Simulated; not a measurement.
```
! title: Lattice dynamics of (AlAs)2(GaAs)2 [001] superlattice, started as zinc blende
! method: DFT PBEsol, scalar-relativistic, plane waves, PAW
! program: unnamed code
! settings of one run: cutoff 420 eV, 8×8×2 k-mesh, fixed occupations
! cost: 1 run, 18 min in all on 8 threads of Arm Neoverse V2, shared host (the runs of this entry)
! notes: The structure was built from a prototype and need not be the compound’s stable phase. The program’s warnings: field response mesh resolution. With the field response the log warns that the k mesh is coarse for the force constants too, so the frequencies may not be converged. The starting cell was built on a prototype and not taken from a measurement, so the phase need not exist. With the macroscopic field of the longitudinal modes the top of the zone-centre spectrum lies at 386 cm⁻¹, against 384 cm⁻¹ without it. Averaged over orientations, the strongest Raman line at 532 nm and 300 K is at 349 cm⁻¹, among the modes without the field; [rest of the remark cut]
! space group (within 0.01 Å): P-4m2
! volume per atom: 22.8 Å³
! gap on the k-mesh: 1.07 eV
! highest optical mode at the zone centre (no LO-TO term): 384 cm⁻¹
! top of the zone-centre spectrum with the field: 386 cm⁻¹
! lowest optical zone-centre mode: 69.3 cm⁻¹
! mean high-frequency dielectric constant: 11.4
! mean static dielectric constant: 13.4
! largest Born charge (third of the trace): -2.29 e
! imaginary modes at Γ (the only wavevector solved): none
CELL_PARAMETERS angstrom
2.83464 2.83464 0.00000
-2.83464 2.83464 0.00000
0.00000 0.00000 11.32621
ATOMIC_POSITIONS crystal
Al 0.00000 0.00000 0.99964
Al 0.50000 0.50000 0.25036
As 0.50000 0.00000 0.12500
As 0.00000 0.50000 0.37536
As 0.50000 0.00000 0.62500
As 0.00000 0.50000 0.87464
Ga 0.00000 0.00000 0.50041
Ga 0.50000 0.50000 0.74959
```

[Logs are printed without paths, hosts, clocks, repeated set-up lines and the standing remarks that a program may print on its own settings, such as how far it seeks lower states.]

[Hosts, paths, dates, database ids (printed as entryN), source tags and the programs' standing remarks are cut or masked in the printed files.]
